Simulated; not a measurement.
**ScCl3 bilayer (AB) in a perpendicular field**

Wanted: the out-of-plane response of the ScCl3 bilayer (AB). A positive field points along +c.

Calculated with an electronic-structure code; plane-wave DFT, r2SCAN-D4, built-in PAW.

## 1. The starting structure

The cell holds 16 atoms: 12 Cl and 4 Sc. Its edges and angles: a = 6.703 Å, b = 6.702 Å, c = 49.413 Å, α = 90.0°, β = 90.0°, γ = 120.0°. Regions: layer 1: ScCl3, 8 atoms (6 Cl and 2 Sc); layer 2: ScCl3, 8 atoms (6 Cl and 2 Sc). Vacuum lies along c.

As a file:

```cif
data_structure
_symmetry_space_group_name_H-M 'P 1'
_symmetry_Int_Tables_number 1
_cell_length_a 6.7025
_cell_length_b 6.7025
_cell_length_c 49.4127
_cell_angle_alpha 90.000
_cell_angle_beta 90.000
_cell_angle_gamma 120.000
_cell_volume 1922.40
loop_
_atom_site_label
_atom_site_type_symbol
_atom_site_fract_x
_atom_site_fract_y
_atom_site_fract_z
_atom_site_occupancy
Cl1 Cl 0.64000 0.00000 0.40678 1
Cl2 Cl 0.00000 0.64000 0.40678 1
Cl3 Cl 0.36000 0.36000 0.40678 1
Sc4 Sc 0.33333 0.66667 0.43770 1
Sc5 Sc 0.66667 0.33333 0.43770 1
Cl6 Cl 0.36000 0.00000 0.46863 1
Cl7 Cl 0.00000 0.36000 0.46863 1
Cl8 Cl 0.64000 0.64000 0.46863 1
Cl9 Cl 0.30667 0.33333 0.53137 1
Cl10 Cl 0.66667 0.97333 0.53137 1
Cl11 Cl 0.02667 0.69333 0.53137 1
Sc12 Sc 0.00000 0.00000 0.56230 1
Sc13 Sc 0.33333 0.66667 0.56230 1
Cl14 Cl 0.02667 0.33333 0.59322 1
Cl15 Cl 0.66667 0.69333 0.59322 1
Cl16 Cl 0.30667 0.97333 0.59322 1
```

## 2. Relaxation

The starting cell is a guess, so the in-plane lattice and the atoms are relaxed first, with the slab cut off from its images along the normal.

Contents of input.yaml:

```yaml
crystal:
  lattice:
    - [6.7025, 0.0, 0.0]
    - [-3.35125, 5.8045352689, 0.0]
    - [0.0, 0.0, 49.4126800026]
  atoms:
    - { symbol: Cl, position: [0.64, 0.0, 0.4067781792] }
    - { symbol: Cl, position: [0.0, 0.64, 0.4067781792] }
    - { symbol: Cl, position: [0.36, 0.36, 0.4067781792] }
    - { symbol: Sc, position: [0.3333333333, 0.6666666667, 0.4377048563] }
    - { symbol: Sc, position: [0.6666666667, 0.3333333333, 0.4377048563] }
    - { symbol: Cl, position: [0.36, 0.0, 0.4686315334] }
    - { symbol: Cl, position: [0.0, 0.36, 0.4686315334] }
    - { symbol: Cl, position: [0.64, 0.64, 0.4686315334] }
    - { symbol: Cl, position: [0.3066666667, 0.3333333333, 0.5313684666] }
    - { symbol: Cl, position: [0.6666666667, 0.9733333333, 0.5313684666] }
    - { symbol: Cl, position: [0.0266666667, 0.6933333333, 0.5313684666] }
    - { symbol: Sc, position: [0.0, 0.0, 0.5622951437] }
    - { symbol: Sc, position: [0.3333333333, 0.6666666667, 0.5622951437] }
    - { symbol: Cl, position: [0.0266666667, 0.3333333333, 0.5932218208] }
    - { symbol: Cl, position: [0.6666666667, 0.6933333333, 0.5932218208] }
    - { symbol: Cl, position: [0.3066666667, 0.9733333333, 0.5932218208] }
  periodic: [true, true, false]
kpoints:
  mp_grid: { grid: [6, 6, 1] }
hamiltonian:
  xc: r2scan
  dispersion: d4
scf:
  occupations: { method: fermi_dirac, width: 0.05 }
  convergence: { dr2_threshold: 1.0e-09 }
relax:
  f_tol: 0.004
  max_steps: 90
  cell: {}
output:
  write_potential: true
  write_density: true
  volumetric_format: npy
```

Launch:

```
$ dft run input.yaml --threads 4 --pin off --max-ram 12288MiB --backend cpu --events-out ev --progress --plain --runs-dir out
```

Numbers of over 12 decimals in the logs are rounded to 6 here.

Output:

```text
Warning: relax.cell: scf.convergence.dr2_threshold = 1e-9 eV is looser than the 4.33455066784e-10 eV advised for a relaxation that steers and ends on the stress (1e-10 eV for each atom of the cell: 16, times the square of relax.cell.stress_2d_tol = 0.05 N/m over 19.2 Å (the atoms' height at the walk's start and 5 Å past either face), 2.602e-2 GPa, over a crystal's default 0.05). What an SCF threshold leaves in a stress goes as its square root, and in the free energy as the threshold itself, and one threshold admits the most on a small cell: [figures from the program's tests cut] Set scf.convergence.dr2_threshold to 4.33455066784e-10 eV or tighter. [rest of the remark cut]
Engine: dft, aarch64-unknown-linux-gnu
Pseudopotentials: kind: paw
Pseudopotential: Cl, paw, valence charge 7, recommended cutoff 500 eV (meta_gga), Cl.paw
Pseudopotential: Sc, paw, valence charge 11, recommended cutoff 500 eV (meta_gga), Sc.paw
Functional definition: r2SCAN
  parameter k0 = 0.174
  parameter k1 = 0.065
  parameter a1 = 4.9479
  exchange = r2scan_x(k0 = k0, k1 = k1, a1 = a1)
  correlation = r2scan_c
Crystal: 16 atoms, lattice volume = 1922.395 Å³
Basis set: ecut = 500 eV, 48805 PW (Γ), exchange–correlation on 200×200×1500 points (64 copies of the dense FFT grid, shifted against one another)
Bands: 80, of which v1, the nominal top of the filled ones, is band 64 counted from 1 (63 counted from 0)
Symmetry: 6 space group operations
Space group: P-3 (ITA 147), of the structure as read, at distance tolerance 1.2e-4 Å
k-points: 8 of 36
Non-local potential: Cl, projectors of the file, l = 0: 2, l = 1: 2, l = 2: 2
Non-local potential: Sc, projectors of the file, l = 0: 3, l = 1: 2, l = 2: 3, l = 3: 1
PAW form: soft (Blöchl's): semilocal exchange-correlation on the pseudo side does not see the compensation charge
PAW frozen core: Cl, regenerated for the run's functional (the file was generated under x = pbe(κ = 0.804, μ = 0.219515), c = pbe(β = 0.066725))
PAW frozen core: Sc, regenerated for the run's functional (the file was generated under x = pbe(κ = 0.804, μ = 0.219515), c = pbe(β = 0.066725))
PAW one-centre angular grid: Cl, 302 points (default); XC on 160 Gauss nodes
PAW one-centre angular grid: Sc, 590 points (default); XC on 160 Gauss nodes
Initial density: superposition of atomic densities (neutral atoms: chi_scale 0, normalization atom), corrected by the library's trained network
Initial wavefunctions: pseudopotential atomic-orbital guess
Functional: x = r2scan, c = r2scan; τ floored in thin density (d = 2e-4 eV/Å³)
SCF iter   1: F=—  HF=-21602.879546 eV  |F-HF|=—  |Δ(HF+E_count)|=         —  Δρ=3.83e-3  dr2=4.49e-1  dr2_τ=7.23e-2  ethr=1.77e-3  ⟨swp⟩=6.6  Hψ=2710  notcnv=0
preconditioner: auto → Resta (q_TF=auto, 1.737 Å⁻¹)  ε∞=1.9  [insulator: Δε(μ)=4.118 eV  Ē_g=8.788 eV  σ=0.050 eV  W_gap=1.00  n_scr=152 (ndim 8)  ℏωp=8.3 eV  f_vac=0.743  D(μ)=0.00/eV (n_scr^D=0)  ε∞_Penn≈1.9  vacuum switching on, ρ_ref=5.6e-3 e/Å³]
SCF iter   2: F=—  HF=-21602.889518 eV  |F-HF|=—  |Δ(HF+E_count)|=   9.97e-3  Δρ=1.75e-3  dr2=7.43e-2  dr2_τ=1.21e-2  ethr=3.51e-4  ⟨swp⟩=3.0  Hψ=1376  notcnv=0  defer=48
SCF iter   3: F=—  HF=-21602.877237 eV  |F-HF|=—  |Δ(HF+E_count)|=   1.23e-2  Δρ=7.43e-4  dr2=7.94e-3  dr2_τ=5.15e-4  ethr=5.80e-5  ⟨swp⟩=4.0  Hψ=1420  notcnv=0  defer=48
SCF iter   4: F=—  HF=-21602.877707 eV  |F-HF|=—  |Δ(HF+E_count)|=   4.69e-4  Δρ=2.32e-4  dr2=5.42e-4  dr2_τ=7.84e-5  ethr=6.20e-6  ⟨swp⟩=2.0  Hψ=740  notcnv=0  defer=48
SCF iter   5: F=—  HF=-21602.878059 eV  |F-HF|=—  |Δ(HF+E_count)|=   3.52e-4  Δρ=4.59e-5  dr2=4.01e-5  dr2_τ=2.68e-6  ethr=4.23e-7  ⟨swp⟩=2.0  Hψ=1103  notcnv=0  defer=48
SCF iter   6: F=—  HF=-21602.878089 eV  |F-HF|=—  |Δ(HF+E_count)|=   2.95e-5  Δρ=2.03e-5  dr2=3.27e-5  dr2_τ=1.08e-6  ethr=3.13e-8  ⟨swp⟩=3.0  Hψ=1163  notcnv=0  defer=48
SCF iter   7: F=—  HF=-21602.878076 eV  |F-HF|=—  |Δ(HF+E_count)|=   1.31e-5  Δρ=1.07e-5  dr2=6.26e-6  dr2_τ=1.60e-7  ethr=2.55e-8  ⟨swp⟩=2.0  Hψ=849  notcnv=0  defer=48
SCF iter   8: F=—  HF=-21602.877658 eV  |F-HF|=—  |Δ(HF+E_count)|=   4.18e-4  Δρ=1.63e-6  dr2=9.81e-8  dr2_τ=4.91e-9  ethr=4.89e-9  ⟨swp⟩=2.0  Hψ=919  notcnv=0  defer=48
SCF iter   9: F=—  HF=-21602.877658 eV  |F-HF|=—  |Δ(HF+E_count)|=   1.38e-7  Δρ=5.63e-7  dr2=8.73e-9  dr2_τ=7.98e-10  ethr=7.67e-11  ⟨swp⟩=3.0  Hψ=1221  notcnv=0  defer=48
SCF iter  10: F=—  HF=-21602.877658 eV  |F-HF|=—  |Δ(HF+E_count)|=   7.67e-9  Δρ=1.98e-7  dr2=1.87e-9  dr2_τ=7.52e-11  ethr=1.00e-12  ⟨swp⟩=10.4  Hψ=4472  notcnv=0
SCF iter  11: F=-21602.877658 eV  HF=-21602.877658 eV  |F-HF|=4.37e-10  |Δ(HF+E_count)|=  7.82e-10  Δρ=5.12e-8  dr2=1.13e-10  dr2_τ=3.12e-12  ethr=1.00e-12  ⟨swp⟩=7.2  Hψ=3189  notcnv=0
SCF 1 converged in 11 iterations: F = -21602.877658 eV  dr2 = 1.13e-10
  greatest PAW one-centre occupation: 0.998 electrons in one spin orbital (limit 2), on the Sc atom at site 11 (counted from 0), in its partial waves of l = 0
relax step   1: F+E_penalty+E_count = -21602.87765805 eV  Δ(F+E_penalty+E_count) = +0.000e0 eV  max|allowed force component| = 1.121e0 eV/Å  Δτ_max = 0.0000 Å  P = -7.907 N/m  Ω = 1922.395 Å³  fix = [c, alpha, beta]  reactions: c +0.000 N/m  (11 SCF iters, accepted)
Crystal: 16 atoms, lattice volume = 1863.295 Å³
Basis set: ecut = 500 eV, 47149 PW (Γ), exchange–correlation on 200×200×1500 points (64 copies of the dense FFT grid, shifted against one another)
Initial density: handed on by an earlier stage of this run
Initial wavefunctions: those handed on with the density
iter 1 solved again at ethr=2.24e-3 eV; its pass at ethr=3.10e-3 eV (dr2=2.86e0 eV) is discarded
SCF iter   1: F=—  HF=-21604.137387 eV  |F-HF|=—  |Δ(HF+E_count)|=         —  Δρ=6.88e-3  dr2=2.85e0  dr2_τ=5.12e0  ethr=2.24e-3  ⟨swp⟩=1.1  Hψ=4059  notcnv=0
preconditioner: auto → Resta (q_TF=auto, 1.746 Å⁻¹)  ε∞=1.9  [insulator: Δε(μ)=3.776 eV  Ē_g=8.826 eV  σ=0.050 eV  W_gap=1.00  n_scr=152 (ndim 8)  ℏωp=8.4 eV  f_vac=0.752  D(μ)=0.00/eV (n_scr^D=0)  ε∞_Penn≈1.9  vacuum switching on, ρ_ref=5.6e-3 e/Å³]
SCF iter   2: F=—  HF=-21604.503037 eV  |F-HF|=—  |Δ(HF+E_count)|=   3.66e-1  Δρ=3.85e-3  dr2=4.33e-1  dr2_τ=6.32e-2  ethr=2.22e-3  ⟨swp⟩=4.2  Hψ=1517  notcnv=0
SCF iter   3: F=—  HF=-21604.416337 eV  |F-HF|=—  |Δ(HF+E_count)|=   8.67e-2  Δρ=1.47e-3  dr2=2.55e-2  dr2_τ=9.94e-4  ethr=3.38e-4  ⟨swp⟩=3.0  Hψ=1210  notcnv=0  defer=66
SCF iter   4: F=—  HF=-21604.416371 eV  |F-HF|=—  |Δ(HF+E_count)|=   3.41e-5  Δρ=4.18e-4  dr2=5.40e-3  dr2_τ=3.97e-4  ethr=1.99e-5  ⟨swp⟩=2.8  Hψ=1201  notcnv=0  defer=66
[...]
relax step   6: F+E_penalty+E_count = -21604.71817920 eV  Δ(F+E_penalty+E_count) = -1.726e-4 eV  max|allowed force component| = 1.569e-3 eV/Å  Δτ_max = 0.0067 Å  P = -0.003 N/m  Ω = 1741.075 Å³  energy of the carried Pulay correction = +6.635e-3 eV  fix = [c, alpha, beta]  reactions: c -0.000 N/m  (8 SCF iters, accepted)
[...]
relax step   7: F+E_penalty+E_count = -21604.71819692 eV  Δ(F+E_penalty+E_count) = -1.772e-5 eV  max|allowed force component| = 8.833e-4 eV/Å  Δτ_max = 0.0055 Å  P = +0.011 N/m  Ω = 1740.796 Å³  energy of the carried Pulay correction = +6.646e-3 eV  fix = [c, alpha, beta]  reactions: c +0.000 N/m  (8 SCF iters, accepted)
Basis set: ecut = 500 eV, 44227 PW (Γ), exchange–correlation on 192×192×1500 points (64 copies of the dense FFT grid, shifted against one another)
Initial wavefunctions: pseudopotential atomic-orbital guess (no wavefunctions were taken with the density)
iter 1 solved again at ethr=1.34e-7 eV; its pass at ethr=3.10e-3 eV (dr2=1.71e-4 eV) is discarded
SCF iter   1: F=—  HF=-21604.712859 eV  |F-HF|=—  |Δ(HF+E_count)|=         —  Δρ=6.60e-5  dr2=7.40e-6  dr2_τ=6.88e-5  ethr=1.34e-7  ⟨swp⟩=5.5  Hψ=5768  notcnv=0
preconditioner: auto → Resta (q_TF=auto, 1.766 Å⁻¹)  ε∞=1.9  [insulator: Δε(μ)=4.330 eV  Ē_g=9.406 eV  σ=0.050 eV  W_gap=1.00  n_scr=152 (ndim 8)  ℏωp=8.7 eV  f_vac=0.751  D(μ)=0.00/eV (n_scr^D=0)  ε∞_Penn≈1.9  vacuum switching on, ρ_ref=6.4e-3 e/Å³]
SCF iter   2: F=—  HF=-21604.712700 eV  |F-HF|=—  |Δ(HF+E_count)|=   1.60e-4  Δρ=3.38e-5  dr2=1.90e-6  dr2_τ=3.14e-6  ethr=5.78e-9  ⟨swp⟩=2.8  Hψ=1288  notcnv=0
SCF iter   3: F=—  HF=-21604.712708 eV  |F-HF|=—  |Δ(HF+E_count)|=   8.26e-6  Δρ=1.55e-6  dr2=4.18e-8  dr2_τ=9.33e-9  ethr=1.49e-9  ⟨swp⟩=2.0  Hψ=1168  notcnv=0
SCF iter   4: F=—  HF=-21604.712708 eV  |F-HF|=—  |Δ(HF+E_count)|=   7.64e-9  Δρ=5.97e-7  dr2=8.80e-9  dr2_τ=1.02e-9  ethr=3.27e-11  ⟨swp⟩=3.0  Hψ=1330  notcnv=0
SCF iter   5: F=-21604.712708 eV  HF=-21604.712708 eV  |F-HF|=1.92e-9  |Δ(HF+E_count)|=  7.93e-10  Δρ=2.07e-7  dr2=1.90e-10  dr2_τ=6.56e-11  ethr=1.00e-12  ⟨swp⟩=10.2  Hψ=4882  notcnv=0
SCF 8 converged in 5 iterations: F = -21604.712708 eV  dr2 = 1.90e-10
relax step   8: F+E_penalty+E_count = -21604.71270778 eV  Δ(F+E_penalty+E_count) = +5.489e-3 eV  max|allowed force component| = 6.917e-4 eV/Å  Δτ_max = 0.0000 Å  P = +0.001 N/m  Ω = 1740.796 Å³  fix = [c, alpha, beta]  reactions: c +0.000 N/m  stress off target by 1.48e-3 N/m on what of the cell is left free  SCF on the basis re-selected at this cell (its energy is not comparable with the rows above)  (5 SCF iters)
basis re-selected at this cell: Δ(F+E_penalty+E_count) = +5.489e-3 eV, ΔP = -0.009 N/m vs the last step (what re-selecting the basis moved, of the pressure what is left beyond the Pulay correction that the steps carried, after the strain that the cell walked since its last selection, with what the two solves' SCF thresholds leave and, on support functions, any second-order correction that the steps lacked; it is no measure of the basis error at this ecutwfc). The dense FFT grid was sized anew with the basis: this SCF ran on 48×48×375 points, the steps before it on 50×50×375, so part of this shift can come from that change (see relax.cell in the input reference). [rest of the remark cut]
WARN: The output density's exchange-correlation potential varies sharply where the density is thin. Do not read a vacuum level from v_tot or v_xc, or from such a field of the output density. On a cell that repeats whose density bears no net charge and no dipole along the vacuum's axis use v_es (v_loc + v_h of the components); under efield.dipole_correction with no amplitude use v_es + v_field, which holds any externa [...]
SCF converged after 5 iterations
Free energy (F): -21604.712708 eV
Harris-Foulkes:  -21604.712708 eV  (|F-HF|=1.92e-9)
Internal energy: -21604.712708 eV  (E = F + TS)
E sigma→0 (E₀):  -21604.712708 eV
Fermi energy:    -6.386835 eV
--- Per-component energies (eV) ---
  E_band       = -2568.113805
  E_kinetic    = 2974.212194
  E_local      = -371815.023135  (includes V_loc(G=0)·N_el)
  E_nonlocal   = 649.628538
  E_hartree    = 184055.188929
  E_xc         = -1656.516864
  E_vxc        = -2192.519126  (∫ρ·V_xc dr)
  E_paw        = -11847.541516  (= ΣΔE_a)
  E_vpaw       = -418.426447  (= ΣTr[D̂ρ^β])
  E_aug_tail   = 0.000465  (compensation charges beyond the density's cutoff)
  E_vtau       = 123.635486  (kinetic-family band-sum trace: ∫τ·v_τ [+ j·A + Jᵃ·Aᵃ] dr)
  E_ewald      = 176038.959602
  E_disp       = -1.030072  (pairwise vdW)
  E_core_change = -2.590849  (= ΣΔE_core)
  E_smearing   = -0.000000  (= −TS)
  E_closure    = 0.000000  (closes the sum)
  Σ components = -21604.712708   (vs F -21604.712708, Δ=0.00e0)
--- Forces (eV/Å), atoms counted from 1 ---
  atom   1  Cl     0.00047244     0.00013394    -0.00052244
  atom   2  Cl    -0.00035221     0.00034218    -0.00052244
  atom   3  Cl    -0.00012023    -0.00047612    -0.00052244
  atom   4  Sc    -0.00000000    -0.00000000     0.00050332
  atom   5  Sc    -0.00000000     0.00000000    -0.00031678
  atom   6  Cl    -0.00069170     0.00011290    -0.00062038
  atom   7  Cl     0.00024807    -0.00065548    -0.00062038
  atom   8  Cl     0.00044363     0.00054257    -0.00062038
  atom   9  Cl     0.00069170    -0.00011290     0.00062038
  atom  10  Cl    -0.00024807     0.00065548     0.00062038
  atom  11  Cl    -0.00044363    -0.00054257     0.00062038
  atom  12  Sc     0.00000000    -0.00000000     0.00031678
  atom  13  Sc     0.00000000     0.00000000    -0.00050332
  atom  14  Cl    -0.00047244    -0.00013394     0.00052244
  atom  15  Cl     0.00035221    -0.00034218     0.00052244
  atom  16  Cl     0.00012023     0.00047612     0.00052244
  max |Σ_I F_I| component: 3.08e-18 eV/Å
--- 2D stress c σ (N/m, compression-positive) ---
        0.001481       0.000000       0.000000
       -0.000000       0.001481       0.000000
        0.000000       0.000000       0.000000
  P = ½ c Tr σ = 0.0015 N/m
--- Band table (eV; the first three rows and the last of 8) ---
  k-point 0: bands = [... 60 lower, -8.5922, -8.5922, -8.5585, -8.5585, -3.8999, -3.8999, -3.8895, -3.8895, ... 12 higher]
  k-point 1: bands = [... 60 lower, -8.7030, -8.6398, -8.6029, -8.5592, -4.0136, -4.0081, -3.9684, -3.9210, ... 12 higher]
  k-point 2: bands = [... 60 lower, -8.6910, -8.6254, -8.5991, -8.5691, -4.1459, -4.1302, -4.1072, -4.0796, ... 12 higher]
  k-point 7: bands = [... 60 lower, -8.7312, -8.6859, -8.6859, -8.6564, -4.2249, -4.2075, -4.2075, -4.1895, ... 12 higher]
--- Relaxed structure (7 steps of the walk, 7 accepted, 1 SCFs on fresh bases) ---
  F+E_penalty+E_count = -21604.71270778 eV   max|allowed force component| = 6.917e-4 eV/Å   (the final SCF, on the basis selected at the relaxed cell)
  cell:  # Å, volume = 1740.7964 Å³
    - [6.378073, -2.5618547314613797e-18, 0]
    - [-3.189036, 5.523573, 0]
    - [0, 0, 49.4126800026]
  atoms:
    - { symbol: Cl, position: [0.640179, -0.000113168, 0.411206] }
    - { symbol: Cl, position: [0.000113168, 0.640292, 0.411206] }
    - { symbol: Cl, position: [0.359708, 0.359821, 0.411206] }
    - { symbol: Sc, position: [0.333333, 0.666667, 0.439901] }
    - { symbol: Sc, position: [0.666667, 0.333333, 0.439875] }
    - { symbol: Cl, position: [0.358609, 0.000239136, 0.468473] }
    - { symbol: Cl, position: [-0.000239136, 0.358370, 0.468473] }
    - { symbol: Cl, position: [0.641630, 0.641391, 0.468473] }
    - { symbol: Cl, position: [0.308057, 0.333094, 0.531527] }
    - { symbol: Cl, position: [0.666906, 0.974963, 0.531527] }
    - { symbol: Cl, position: [0.025037, 0.691943, 0.531527] }
    - { symbol: Sc, position: [-1.723956276987579e-17, 2.5051191658491827e-17, 0.560125] }
    - { symbol: Sc, position: [0.333333, 0.666667, 0.560099] }
    - { symbol: Cl, position: [0.026488, 0.333447, 0.588794] }
    - { symbol: Cl, position: [0.666553, 0.693041, 0.588794] }
    - { symbol: Cl, position: [0.306959, 0.973512, 0.588794] }
```

Run time: 7.7 min. Hardware: 4 threads of Arm Neoverse V1, shared host; peak memory 7.7 GiB; 30 min of CPU time.

The steps of the relaxation:

```csv
step,energy less that of the first step (eV),largest force component (eV/Å),volume (Å³)
1,0.0000,1.1208,1922.40
2,-1.5375,0.3853,1863.29
3,-1.8004,0.0591,1791.78
4,-1.8341,0.0303,1751.62
5,-1.8403,0.0043,1741.20
6,-1.8405,0.0016,1741.08
7,-1.8405,0.0009,1740.80
8*,-1.8350,0.0007,1740.80
```

Relaxation steps marked * repeat the geometry before them on a plane-wave basis chosen anew for their cell, so energy and pressure can jump there.

The run keeps the 6 symmetry operations that it works with, so distortions that break them were not tested.

```csv
cell as run,before,after,change
a (Å),6.703,6.378,-4.8 %
b (Å),6.702,6.378,-4.8 %
```

The atoms that moved most (Å, along periodic axes as changes of fractional coordinates times the final cell, across vacuum about the mean position):

```csv
atom,dx,dy,dz,length
Cl14,-0.002,0.001,-0.219,0.219
Cl1,0.002,-0.001,0.219,0.219
Cl3,-0.001,-0.001,0.219,0.219
Cl2,0.000,0.002,0.219,0.219
Cl16,0.001,0.001,-0.219,0.219
Cl15,0.000,-0.002,-0.219,0.219
Sc4,0.000,0.000,0.109,0.109
Sc13,0.000,0.000,-0.109,0.109
```

Numbers from this step:

```yaml
gap_on_the_k_mesh: 4.330 eV
```

The lattice constant a goes from 6.703 to 6.378 Å.

(Continued in part 2 of 3.)

[Logs are printed without paths, hosts, clocks, repeated set-up lines and the standing remarks that a program may print on its own settings, such as how far it seeks lower states.]

[Hosts, paths, dates, database ids (printed as entryN), source tags and the programs' standing remarks are cut or masked in the printed files.]

[Maps of the electrostatic potential energy from the program leave out the sawtooth potential of an applied field or a dipole correction, so their vacuum need not be flat; planar profiles and work functions include it.]
